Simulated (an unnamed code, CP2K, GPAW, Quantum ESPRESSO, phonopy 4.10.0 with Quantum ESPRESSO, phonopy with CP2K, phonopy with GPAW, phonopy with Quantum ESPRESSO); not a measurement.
# Be3Sb (Pm-3m): modes at Γ in several programs

Wanted: relaxed cell and Γ modes of Be3Sb (Pm-3m), from more than one program.

Main program and level: Quantum ESPRESSO 7.5; DFT LDA, scalar-relativistic, plane waves, PseudoDojo norm-conserving pseudopotentials (first level).

The structure was built from a prototype and need not be the compound's stable phase.

## (1) The starting structure

The structure is cubic, space group Pm-3m (No. 221). Conventional cell: a = 3.682 Å, b = 3.682 Å, c = 3.682 Å, α = 90.00°, β = 90.00°, γ = 90.00°. Sb has 12 Be at 2.60 Å nearest. Nearest to Be lie 4 Sb at 2.60 Å and 8 Be at 2.60 Å. Farther neighbours are not listed.

## (2) A probe with smearing

A cheap run with smearing and empty bands tells whether the crystal has a gap, which sets the smearing width and the k meshes later on.

This step: DFT LDA, scalar-relativistic, plane waves, PAW; PAW set soft_1 (unnamed code).

input.yaml reads:

```yaml
crystal:
  lattice:
    - [3.68206563, 0.0, 0.0]
    - [0.0, 3.68206563, 0.0]
    - [0.0, 0.0, 3.68206563]
  atoms:
    - { symbol: Sb, position: [0.0, 0.0, 0.0] }
    - { symbol: Be, position: [0.0, 0.5, 0.5] }
    - { symbol: Be, position: [0.5, 0.0, 0.5] }
    - { symbol: Be, position: [0.5, 0.5, 0.0] }
kpoints:
  mp_grid: { grid: [6, 6, 6] }
hamiltonian:
  xc: lda
  pseudopotentials: { kind: paw, paw: { folder: soft_1 }, xc_functional: pbe }
scf:
  occupations: { method: gaussian, width: 0.1 }
output:
  forces: true
  stress: true
  eigenvalues: true
```

Command:

```bash
$ dft run input.yaml --threads 4 --pin off --max-ram 9216MiB --backend cpu --events-out ev --progress --plain --runs-dir out
```

Numbers of over 12 decimals in the logs are rounded to 6 here.

Output:

```text
Engine: dft, aarch64-unknown-linux-gnu
Pseudopotentials: kind: paw
Pseudopotential: Sb, paw, valence charge 15, recommended cutoff 420 eV (normal), soft_1/Sb.paw
Pseudopotential: Be, paw, valence charge 2, recommended cutoff 420 eV (normal), soft_1/Be.paw
Functional definition: SPW92
  exchange = slater_x
  correlation = pw_c
Crystal: 4 atoms, lattice volume = 49.920 Å³
Basis set: ecut = 420 eV, 949 PW (Γ)
Bands: 15, of which v1, the nominal top of the filled ones, is band 11 counted from 1 (10 counted from 0)
Symmetry: 48 space group operations
Space group: Pm-3m (ITA 221), of the structure as read, at distance tolerance 3.7e-5 Å
k-points: 20 of 216
Non-local potential: Sb, projectors of the file, l = 0: 2, l = 1: 2, l = 2: 2, l = 3: 1
Non-local potential: Be, projectors of the file, l = 0: 2, l = 1: 2, l = 2: 1
PAW form: soft (Blöchl's): semilocal exchange-correlation on the pseudo side does not see the compensation charge
[...]
E_smearing   = -0.009422  (= −TS)
  E_closure    = -0.000000  (closes the sum)
  Σ components = -6597.930775   (vs F -6597.930775, Δ=0.00e0)
--- Forces (eV/Å), atoms counted from 1 ---
  atom   1  Sb    -0.00000000     0.00000000     0.00000000
  atom   2  Be     0.00000000    -0.00000000     0.00000000
  atom   3  Be     0.00000000    -0.00000000     0.00000000
  atom   4  Be     0.00000000     0.00000000     0.00000000
  max |Σ_I F_I| component: 9.82e-31 eV/Å
--- Stress (GPa, compression-positive) ---
        0.260266       0.000000       0.000000
        0.000000       0.260266       0.000000
        0.000000       0.000000       0.260266
  P = ⅓ Tr σ = 0.2603 GPa (2.603 kbar)
--- Band table (eV; the first three rows and the last of 20) ---
  k-point 0: bands = [... 7 lower, 6.7558, 6.7558, 9.4838, 11.4930, 11.4930, 15.6766, 15.6766, 15.6766]
  k-point 1: bands = [... 7 lower, 7.0694, 7.0694, 10.2126, 11.5333, 13.1665, 14.4303, 14.4303, 15.4173]
  k-point 2: bands = [... 7 lower, 7.9622, 7.9622, 11.0179, 11.6237, 12.0832, 12.0832, 13.7480, 14.9461]
  k-point 19: bands = [... 7 lower, 4.3842, 4.3842, 6.8102, 8.8405, 8.8405, 8.8405, 20.3779, 20.3779]
[key lines of the parts left out:]
SCF converged after 7 iterations
Free energy (F): -6597.930775 eV
Fermi energy:    10.929395 eV
```

The job ended after 0.42 s (4 threads of Arm Neoverse V2, shared host; peak memory 0.28 GiB; 1.1 s of CPU time).

Numbers from this step:

```yaml
pressure: 0.2603 GPa
volume_per_atom: 12.48 Å³
gap_on_the_k_mesh: 0 eV
```

No gap opens on this mesh, so smearing is kept; the start stands at 0.26 GPa.

## (3) The level's own cell, Quantum ESPRESSO LDA

A level has its own equilibrium cell, which is sought here; levels that aren't relaxed below take the first one's cell. Plane waves with PseudoDojo NC potentials: the basis doesn't move with the atoms and converges with the cutoff.

This step: DFT LDA, scalar-relativistic, plane waves, PseudoDojo norm-conserving pseudopotentials (Quantum ESPRESSO 7.5).

relax.py reads:

```python
import os
import numpy as np
from ase.io import read, write
from ase.calculators.espresso import Espresso, EspressoProfile
from ase.constraints import FixSymmetry
from ase.optimize import BFGS
from ase.filters import FrechetCellFilter

def calculator(label):
    return Espresso(profile=EspressoProfile(command='mpirun -n 4 pw.x -nk 4', pseudo_dir=os.path.abspath('pseudo')), directory=label,
                    pseudopotentials={'Sb': 'Sb.upf', 'Be': 'Be.upf'}, kpts=(12, 12, 12),
                    input_data=dict(ecutwfc=92.0, ecutrho=368.0, occupations='smearing', smearing='fd', degauss=0.00735, conv_thr=1e-10,
                                    mixing_beta=0.7, electron_maxstep=200, tprnfor=True, tstress=True, disk_io='none'))

atoms = read('POSCAR')
atoms.set_constraint(FixSymmetry(atoms, symprec=1e-3))
atoms.calc = calculator('relax')
opt = BFGS(FrechetCellFilter(atoms), trajectory='relax.traj')
if not opt.run(fmax=0.002, steps=80):
    raise RuntimeError('relaxation not converged')
print('cell', atoms.cell.cellpar().round(4), 'volume per atom', round(atoms.get_volume() / len(atoms), 4))
```

POSCAR reads:

```
Sb Be
 1.0000000000000000
     3.6820656299999999    0.0000000000000000    0.0000000000000000
     0.0000000000000000    3.6820656299999999    0.0000000000000000
     0.0000000000000000    0.0000000000000000    3.6820656299999999
 Sb  Be 
   1   3
Direct
  0.0000000000000000  0.0000000000000000  0.0000000000000000
  0.0000000000000000  0.5000000000000000  0.5000000000000000
  0.5000000000000000  0.0000000000000000  0.5000000000000000
  0.5000000000000000  0.5000000000000000  0.0000000000000000
```

Command:

```bash
$ python relax.py
```

Output:

```text
[clock times left out]
Step          Energy          fmax
BFGS:    0    -3595.499181        0.052423
BFGS:    1    -3595.499295        0.048119
BFGS:    2    -3595.499915        0.000669
cell [ 3.6905  3.6905  3.6905 90.     90.     90.    ] volume per atom 12.5657
```

The steps of the relaxation:

```tsv
step	energy less that of the first step (eV)	volume (Å³)
1	0.0000	49.92
2	-0.0001	49.95
3	-0.0007	50.26
```

```tsv
conventional cell, symmetrised	before	after	change
a (Å)	3.682	3.690	+0.2 %
b (Å)	3.682	3.690	+0.2 %
c (Å)	3.682	3.690	+0.2 %
volume (Å³/atom)	12.48	12.57	+0.7 %
```

The relaxed structure:

```xyz
4
Lattice="3.6905 0.0000 0.0000 0.0000 3.6905 0.0000 0.0000 0.0000 3.6905" Properties=species:S:1:pos:R:3 pbc="T T T"
Sb    0.0000    0.0000    0.0000
Be    0.0000    1.8452    1.8452
Be    1.8452    0.0000    1.8452
Be    1.8452    1.8452    0.0000
```

Numbers from this step:

```yaml
volume_per_atom: 12.57 Å³
```

The cutoff is raised for this step, since the stress converges more slowly than the forces and a low one would shrink the cell.

## (4) Forces on displaced atoms, Quantum ESPRESSO LDA (own cell)

At the zone centre all cells move alike, so single atoms of the unit cell are moved, by 0.01 Å along the few directions that symmetry leaves unlike.

forces.py reads:

```python
import os
import numpy as np
from ase.io import read, write
from ase.calculators.espresso import Espresso, EspressoProfile
from glob import glob

def calculator(label):
    return Espresso(profile=EspressoProfile(command='mpirun -n 4 pw.x -nk 4', pseudo_dir=os.path.abspath('pseudo')), directory=label,
                    pseudopotentials={'Sb': 'Sb.upf', 'Be': 'Be.upf'}, kpts=(12, 12, 12),
                    input_data=dict(ecutwfc=76.0, ecutrho=304.0, occupations='smearing', smearing='fd', degauss=0.00735, conv_thr=1e-10,
                                    mixing_beta=0.7, electron_maxstep=200, tprnfor=True, tstress=False, disk_io='none'))

forces = []
for name in sorted(glob('POSCAR-*')):
    atoms = read(name, format='vasp')
    atoms.calc = calculator(name.replace('POSCAR', 'disp'))
    forces.append(atoms.get_forces())
    print(name, 'energy', round(atoms.get_potential_energy(), 6), 'eV  largest force', round(float(abs(forces[-1]).max()), 5), 'eV/A', flush=True)
np.save('forces.npy', np.array(forces))
```

POSCAR reads:

```
Sb Be
 1.0000000000000000
     3.6904712000000002    0.0000000000000000    0.0000000000000000
     0.0000000000000000    3.6904712000000002    0.0000000000000000
     0.0000000000000000    0.0000000000000000    3.6904712000000002
 Sb  Be 
   1   3
Direct
  0.0000000000000000  0.0000000000000000  0.0000000000000000
  0.0000000000000000  0.4999999999999999  0.4999999999999999
  0.4999999999999999  0.0000000000000000  0.4999999999999999
  0.4999999999999999  0.4999999999999999  0.0000000000000000
```

displace.py reads:

```python
import phonopy
from phonopy.interface.calculator import read_crystal_structure, write_supercells_with_displacements

cell, info = read_crystal_structure('POSCAR', interface_mode='vasp')
ph = phonopy.Phonopy(cell, supercell_matrix=[1, 1, 1], primitive_matrix='P')
ph.generate_displacements(distance=0.01)
write_supercells_with_displacements('vasp', ph.supercell, ph.supercells_with_displacements)
ph.save('phonopy_disp.yaml')
print(len(ph.supercells_with_displacements), 'displaced supercells of', len(ph.supercell), 'atoms')
```

Command:

```bash
$ python displace.py
$ python forces.py
```

Output:

```text
POSCAR-001 energy -3595.47783 eV  largest force 0.05302 eV/A
POSCAR-002 energy -3595.478076 eV  largest force 0.02397 eV/A
```

The largest force components lie between 0.024 and 0.053 eV/Å.

## (5) Force constants by phonopy, Quantum ESPRESSO LDA (own cell)

Forces over shifts give the constants, symmetry fills in the rest, and the drift of the forces is removed so that the acoustic modes vanish at Γ.

phonons.py reads:

```python
import numpy as np
import phonopy

ph = phonopy.load('phonopy_disp.yaml', produce_fc=False, is_nac=False)
f = np.load('forces.npy')
ph.forces = f - f.mean(axis=1, keepdims=True)
ph.produce_force_constants()
ph.symmetrize_force_constants()
ph.run_qpoints([[0, 0, 0]])
print('THz', np.round(ph.qpoints.frequencies[0], 3))
ph.set_irreps([0, 0, 0], degeneracy_tolerance=0.05)
ph.show_irreps()
```

Command:

```bash
$ python phonons.py
```

Output:

```text
THz [-6.867 -6.867 -6.867 -0.    -0.    -0.     6.02   6.02   6.02  10.125
 10.125 10.125]

-------------------------------
  Irreducible representations
-------------------------------
q-point: [0. 0. 0.]
Point group: m-3m
Point group at q-point: m-3m

Original rotation matrices:

     1         2         3         4         5         6
 --------  --------  --------  --------  --------  --------
  1  0  0  -1  0  0   0 -1  0   0  1  0  -1  0  0   1  0  0
  0  1  0   0 -1  0   1  0  0  -1  0  0   0 -1  0   0  1  0
  0  0  1   0  0 -1   0  0  1   0  0 -1   0  0  1   0  0 -1

     7         8         9        10        11        12
 --------  --------  --------  --------  --------  --------
  0  1  0   0 -1  0   1  0  0  -1  0  0   0 -1  0   0  1  0
 -1  0  0   1  0  0   0 -1  0   0  1  0  -1  0  0   1  0  0
  0  0  1   0  0 -1   0  0 -1   0  0  1   0  0 -1   0  0  1

    13        14        15        16        17        18
 --------  --------  --------  --------  --------  --------
 -1  0  0   1  0  0   0  1  0   0 -1  0   0  0  1   0  0 -1
  0  1  0   0 -1  0   1  0  0  -1  0  0   1  0  0  -1  0  0
  0  0 -1   0  0  1   0  0 -1   0  0  1   0  1  0   0 -1  0

    19        20        21        22        23        24
 --------  --------  --------  --------  --------  --------
  0  0  1   0  0 -1   0  0  1   0  0 -1   0  0  1   0  0 -1
  0 -1  0   0  1  0  -1  0  0   1  0  0   0  1  0   0 -1  0
  1  0  0  -1  0  0   0 -1  0   0  1  0  -1  0  0   1  0  0

    25        26        27        28        29        30
 --------  --------  --------  --------  --------  --------
  0  0 -1   0  0  1   0  0 -1   0  0  1   0  0 -1   0  0  1
  1  0  0  -1  0  0   0 -1  0   0  1  0  -1  0  0   1  0  0
  0 -1  0   0  1  0  -1  0  0   1  0  0   0  1  0   0 -1  0

    31        32        33        34        35        36
 --------  --------  --------  --------  --------  --------
  0  0 -1   0  0  1   0  1  0   0 -1  0   1  0  0  -1  0  0
[...]
37        38        39        40        41        42
 --------  --------  --------  --------  --------  --------
[...]
43        44        45        46        47        48
 --------  --------  --------  --------  --------  --------
[...]
Transformation matrix:

 1.000  0.000  0.000
 0.000  1.000  0.000
 0.000  0.000  1.000

Rotation matrices after transformation matrix:

     E         i        C4        S4       C4^2       sgh
 --------  --------  --------  --------  --------  --------
[...]
C4        S4       C4^2       sgh       C2        sgd
 --------  --------  --------  --------  --------  --------
[...]
C4^2       sgh       C2        sgd       C3        S6
 --------  --------  --------  --------  --------  --------
[...]
C2        sgd       C3        S6        C4        S4
 --------  --------  --------  --------  --------  --------
[...]
C3        S6        C2        sgd       C3        S6
 --------  --------  --------  --------  --------  --------
[...]
C4        S4        C3        S6        C4        S4
 --------  --------  --------  --------  --------  --------
[...]
0  1  0   0 -1  0   0  0  1   0  0 -1   0  0  1   0  0 -1
  1  0  0  -1  0  0   1  0  0  -1  0  0   0 -1  0   0  1  0

    C3        S6        C2        sgd       C3        S6
 --------  --------  --------  --------  --------  --------
  0 -1  0   0  1  0  -1  0  0   1  0  0   0 -1  0   0  1  0
  0  0  1   0  0 -1   0  0  1   0  0 -1   0  0 -1   0  0  1
 -1  0  0   1  0  0   0  1  0   0 -1  0   1  0  0  -1  0  0

    C2        sgd       C3        S6        C4        S4
 --------  --------  --------  --------  --------  --------
 -1  0  0   1  0  0   0  1  0   0 -1  0   1  0  0  -1  0  0
  0  0 -1   0  0  1   0  0 -1   0  0  1   0  0 -1   0  0  1
  0 -1  0   0  1  0  -1  0  0   1  0  0   0  1  0   0 -1  0

Character table:

  1 (  -6.867): T1u
    ( 3,   0.0) ( 3, 180.0) ( 1,   0.0) ( 1, 180.0) ( 1, 180.0) ( 1,   0.0)
    ( 1,   0.0) ( 1, 180.0) ( 1, 180.0) ( 1,   0.0) ( 1, 180.0) ( 1,   0.0)
    ( 1, 180.0) ( 1,   0.0) ( 1, 180.0) ( 1,   0.0) ( 0,   0.0) ( 0,   0.0)
    ( 1, 180.0) ( 1,   0.0) ( 0,   0.0) ( 0,   0.0) ( 1,   0.0) ( 1, 180.0)
    ( 0,   0.0) ( 0,   0.0) ( 1, 180.0) ( 1,   0.0) ( 0,   0.0) ( 0,   0.0)
    ( 1,   0.0) ( 1, 180.0) ( 0,   0.0) ( 0,   0.0) ( 1,   0.0) ( 1, 180.0)
    ( 0,   0.0) ( 0,   0.0) ( 1, 180.0) ( 1,   0.0) ( 0,   0.0) ( 0,   0.0)
    ( 1, 180.0) ( 1,   0.0) ( 0,   0.0) ( 0,   0.0) ( 1,   0.0) ( 1, 180.0)

  4 (  -0.000): T1u
    ( 3,   0.0) ( 3, 180.0) ( 1,   0.0) ( 1, 180.0) ( 1, 180.0) ( 1,   0.0)
    ( 1,   0.0) ( 1, 180.0) ( 1, 180.0) ( 1,   0.0) ( 1, 180.0) ( 1,   0.0)
    ( 1, 180.0) ( 1,   0.0) ( 1, 180.0) ( 1,   0.0) ( 0,   0.0) ( 0,   0.0)
    ( 1, 180.0) ( 1,   0.0) ( 0,   0.0) ( 0,   0.0) ( 1,   0.0) ( 1, 180.0)
    ( 0,   0.0) ( 0,   0.0) ( 1, 180.0) ( 1,   0.0) ( 0,   0.0) ( 0,   0.0)
    ( 1,   0.0) ( 1, 180.0) ( 0,   0.0) ( 0,   0.0) ( 1,   0.0) ( 1, 180.0)
    ( 0,   0.0) ( 0,   0.0) ( 1, 180.0) ( 1,   0.0) ( 0,   0.0) ( 0,   0.0)
    ( 1, 180.0) ( 1,   0.0) ( 0,   0.0) ( 0,   0.0) ( 1,   0.0) ( 1, 180.0)

  7 (   6.020): T2u
[...]
10 (  10.125): T1u
    ( 3,   0.0) ( 3, 180.0) ( 1,   0.0) ( 1, 180.0) ( 1, 180.0) ( 1,   0.0)
    ( 1,   0.0) ( 1, 180.0) ( 1, 180.0) ( 1,   0.0) ( 1, 180.0) ( 1,   0.0)
    ( 1, 180.0) ( 1,   0.0) ( 1, 180.0) ( 1,   0.0) ( 0,   0.0) ( 0,   0.0)
    ( 1, 180.0) ( 1,   0.0) ( 0,   0.0) ( 0,   0.0) ( 1,   0.0) ( 1, 180.0)
    ( 0,   0.0) ( 0,   0.0) ( 1, 180.0) ( 1,   0.0) ( 0,   0.0) ( 0,   0.0)
    ( 1,   0.0) ( 1, 180.0) ( 0,   0.0) ( 0,   0.0) ( 1,   0.0) ( 1, 180.0)
    ( 0,   0.0) ( 0,   0.0) ( 1, 180.0) ( 1,   0.0) ( 0,   0.0) ( 0,   0.0)
    ( 1, 180.0) ( 1,   0.0) ( 0,   0.0) ( 0,   0.0) ( 1,   0.0) ( 1, 180.0)
```

Worked out from the results:

```yaml
highest_optical_zone_centre_mode_no_lo_to_term: 337.7 cm⁻¹
lowest_optical_zone_centre_mode: -229.0 cm⁻¹
```

No LO-TO term; unit eigenvectors of the mass-weighted matrix. The modes at Γ (shares of kinetic energy by element, %) (negative means imaginary):

```tsv
mode	frequency (cm⁻¹)	symmetry	Sb %	Be %
1	-229.0	T1u	5	95
2	-229.0	T1u	5	95
3	-229.0	T1u	5	95
4	0.0	T1u	82	18
5	0.0	T1u	82	18
6	0.0	T1u	82	18
7	200.8	T2u	0	100
8	200.8	T2u	0	100
9	200.8	T2u	0	100
10	337.7	T1u	13	87
11	337.7	T1u	13	87
12	337.7	T1u	13	87
```

Displacements in mode 1 (-229.0 cm⁻¹), the largest set to 1:
```
Sb1  0.00 -0.06  0.01
Be2 -0.07 -0.06  0.01
Be3  0.00  1.00  0.01
Be4  0.00 -0.06 -0.16
```

Displacements in mode 10 (337.7 cm⁻¹), the largest set to 1:
```
Sb1  0.00  0.02 -0.15
Be2  0.00 -0.11  1.00
Be3  0.00  0.00  1.00
Be4  0.00 -0.11 -0.01
```

The lowest optical mode at Γ is imaginary, 229i cm⁻¹.

## (6) Relaxing the cell, GPAW LDA

A level has its own equilibrium cell, which is sought here; levels that aren't relaxed below take the first one's cell. Plane waves don't move with the atoms and converge with the cutoff; the PAW setups add fixed atomic parts.

This step: DFT LDA, scalar-relativistic, plane waves, GPAW PAW setups (GPAW 26.7.0).

relax.py reads:

```python
import os
import numpy as np
from ase.io import read, write
from gpaw import GPAW, PW, FermiDirac
from ase.constraints import FixSymmetry
from ase.optimize import BFGS
from ase.filters import FrechetCellFilter

def calculator(label):
    return GPAW(mode=PW(850), xc='LDA', kpts={'size': (12, 12, 12), 'gamma': True}, occupations=FermiDirac(0.1),
                convergence={'forces': 1e-4, 'density': 1e-7}, maxiter=200, txt=label + '.txt')

atoms = read('POSCAR')
atoms.set_constraint(FixSymmetry(atoms, symprec=1e-3))
atoms.calc = calculator('relax')
opt = BFGS(FrechetCellFilter(atoms), trajectory='relax.traj')
if not opt.run(fmax=0.002, steps=80):
    raise RuntimeError('relaxation not converged')
print('cell', atoms.cell.cellpar().round(4), 'volume per atom', round(atoms.get_volume() / len(atoms), 4))
```

POSCAR is that of step 4.

Command:

```bash
$ mpirun -n 4 gpaw python relax.py
```

Output:

```text
[clock times left out]
Step          Energy          fmax
BFGS:    0      -15.103191        0.016256
BFGS:    1      -15.103202        0.014951
BFGS:    2      -15.103267        0.000090
cell [ 3.6931  3.6931  3.6931 90.     90.     90.    ] volume per atom 12.593
cell [ 3.6931  3.6931  3.6931 90.     90.     90.    ] volume per atom 12.593
cell [ 3.6931  3.6931  3.6931 90.     90.     90.    ] volume per atom 12.593
cell [ 3.6931  3.6931  3.6931 90.     90.     90.    ] volume per atom 12.593
```

Little changed from the start: no atom moved by 0.005 Å and no cell edge by 0.1 %.

Worked out from the results:

| Quantity | Value |
| --- | --- |
| volume per atom | 12.59 Å³ |

Its volume is 0.2 % above that of the first level. The cutoff is raised for this step, since the stress converges more slowly than the forces and a low one would shrink the cell.

## (7) Displaced cells, GPAW LDA (own cell)

forces.py reads:

```python
import os
import numpy as np
from ase.io import read, write
from gpaw import GPAW, PW, FermiDirac
from glob import glob
from ase.parallel import parprint, world

def calculator(label):
    return GPAW(mode=PW(650), xc='LDA', kpts={'size': (12, 12, 12), 'gamma': True}, occupations=FermiDirac(0.1),
                convergence={'forces': 1e-4, 'density': 1e-7}, maxiter=200, txt=label + '.txt')

forces = []
for name in sorted(glob('POSCAR-*')):
    atoms = read(name, format='vasp')
    atoms.calc = calculator(name.replace('POSCAR', 'disp'))
    forces.append(atoms.get_forces())
    parprint(name, 'energy', round(atoms.get_potential_energy(), 6), 'eV  largest force', round(float(abs(forces[-1]).max()), 5), 'eV/A', flush=True)
if world.rank == 0:
    np.save('forces.npy', np.array(forces))
```

POSCAR reads:

```
Sb Be
 1.0000000000000000
     3.6931417000000009    0.0000000000000000    0.0000000000000000
     0.0000000000000000    3.6931417000000009    0.0000000000000000
     0.0000000000000000    0.0000000000000000    3.6931417000000009
 Sb  Be 
   1   3
Direct
  0.0000000000000000  0.0000000000000000  0.0000000000000000
  0.0000000000000000  0.5000000000000000  0.5000000000000000
  0.5000000000000000  0.0000000000000000  0.5000000000000000
  0.5000000000000000  0.5000000000000000  0.0000000000000000
```

displace.py is that of step 4.

Command:

```bash
$ python displace.py
$ mpirun -n 4 gpaw python forces.py
```

Output:

```text
POSCAR-001 energy -15.076684 eV  largest force 0.05208 eV/A
POSCAR-002 energy -15.076928 eV  largest force 0.0235 eV/A
```

Hardware: 4 MPI ranks.

Worked out from the results:

```
net force left over, by displaced cell : 0, 0 eV/Å
```

The largest force components lie between 0.024 and 0.052 eV/Å. The forces are taken at 650 eV, well under the cutoff of the relaxation, so they carry a larger basis error.

[end of part 1 of 3]

[Host names and launcher messages were left out of these logs when they were recorded.]

[Logs are printed without paths, hosts, clocks, repeated set-up lines and the standing remarks that a program may print on its own settings, such as how far it seeks lower states.]

[Hosts, paths, dates, database ids (printed as entryN), source tags and the programs' standing remarks are cut or masked in the printed files.]
